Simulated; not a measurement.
Entries from a set of simulations; values are calculated unless marked as measured.

```xyz
3
Lattice="3.405 0.000 0.000 -1.702 2.949 0.000 0.000 0.000 20.438" Properties=species:S:1:pos:R:3 subject="1T-NiSSe monolayer in a perpendicular field" method="plane-wave DFT, PBE-D3(BJ), built-in PAW (and 2 further levels or steps)" program="unnamed code" settings_of_one_run="cutoff 420 eV, 18×18×1 k-mesh, smearing width 0.05 eV, 1 layers, stack 1T-NiSSe monolayer" cost="11 runs, 4.4 min in all on 2 threads of Arm Neoverse V2, shared host (the runs of this entry)" notes="This run has no spin polarisation, although Ni can carry a moment. The program’s warnings: xc potential rough in thin density. Semilocal functionals give gaps that are too small, and excitons are not included. The main runs have no spin polarisation; a magnetic state could lie lower and would change these results. Spin-orbit coupling is left out." gap_without_field="0.252 eV" ionisation_energy_upper_face="5.66 eV" electron_affinity_upper_face="5.41 eV" step_between_the_vacuum_levels="0.748 eV" equivalent_conductor_thickness_atoms_held="4.73 Å" equivalent_conductor_thickness_atoms_relaxed="4.73 Å"
Se    1.702    0.983    9.000
Ni    0.000    0.000   10.300
S     0.000    1.966   11.438
```

[Logs are printed without paths, hosts, clocks, repeated set-up lines and the standing remarks that a program may print on its own settings, such as how far it seeks lower states.]

[Hosts, paths, dates, database ids (printed as entryN), source tags and the programs' standing remarks are cut or masked in the printed files.]

[Maps of the electrostatic potential energy from the program leave out the sawtooth potential of an applied field or a dipole correction, so their vacuum need not be flat; planar profiles and work functions include it.]
